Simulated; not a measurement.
Entries from a set of simulations; values are calculated unless marked as measured.

## Lattice dynamics of BiHSe (built on the sites of a database entry of YHSe)

It takes space group P-6m2 (No. 187, hexagonal). Conventional cell: a = 3.906 Å, b = 3.906 Å, c = 4.054 Å, α = 90.00°, β = 90.00°, γ = 120.00°. Nearest to Bi lie 3 H at 2.25 Å and 6 Se at 3.03 Å. Nearest to H lie 3 Bi at 2.25 Å. Nearest to Se lie 6 Bi at 3.03 Å and 6 H at 3.03 Å. Farther neighbours and most contacts between anions are not listed.

```
Bi H Se
1.0
     3.90565    0.00000    0.00000
    -1.95283    3.38239    0.00000
     0.00000    0.00000    4.05450
Bi H Se
1 1 1
Direct
  0.00000 0.00000 0.00000
  0.33333 0.66667 0.00000
  0.66667 0.33333 0.50000
```

- method: DFT LDA, scalar-relativistic, plane waves, PAW
- program: unnamed code
- settings of one run: cutoff 420 eV, 12×12×10 k-mesh, 3×3×2 q-mesh, Methfessel-Paxton occupations, smearing width 0.15 eV
- cost: 2 runs, 11 min in all on 4 threads of Arm Neoverse V2, shared host (the runs of this entry)
- notes: The structure was built from a prototype and need not be the compound’s stable phase. The program’s warnings: eigensolver not converged, phonon interpolation lacks quadrupole term and vibrations at or below zero. With no gap, or one that is small against the smearing, the frequencies hang on the k mesh and the smearing, most of all near Kohn anomalies. Spin-orbit coupling is left out, which can matter for the heavy elements here. A phonon run warned that its eigensolver left some bands unconverged in a pass. The starting cell was built on a prototype and not taken from a measurement, so the phase need not exist. The q mesh stands for a supercell only 8.1 Å across, so branches between the solved wavevectors are rough. These are harmonic frequencies at zero temperature: anharmonic shifts, linewidths and thermal expansion are left out.
- space group (within 0.01 Å): P-6m2
- volume per atom: 17.9 Å³
- electronic character: no gap on this mesh
- highest optical mode at the zone centre (no LO-TO term): 610 cm⁻¹
- lowest optical zone-centre mode: -84.4 cm⁻¹
- lowest mode on the q mesh (acoustic modes at Γ apart): -84.4 cm⁻¹
- highest frequency on the path or at a solved wavevector: 882 cm⁻¹
- imaginary modes on the 3×3×2 q mesh: yes

Modes are clearly imaginary (beyond 10i cm⁻¹) at 5 of the 6 irreducible wavevectors, most at Γ (84.4i cm⁻¹), so this structure is not a minimum of the energy. The optical modes at Γ span -84 to 610 cm⁻¹ (negative means imaginary).

[Logs are printed without paths, hosts, clocks, repeated set-up lines and the standing remarks that a program may print on its own settings, such as how far it seeks lower states.]

[Hosts, paths, dates, database ids (printed as entryN), source tags and the programs' standing remarks are cut or masked in the printed files.]
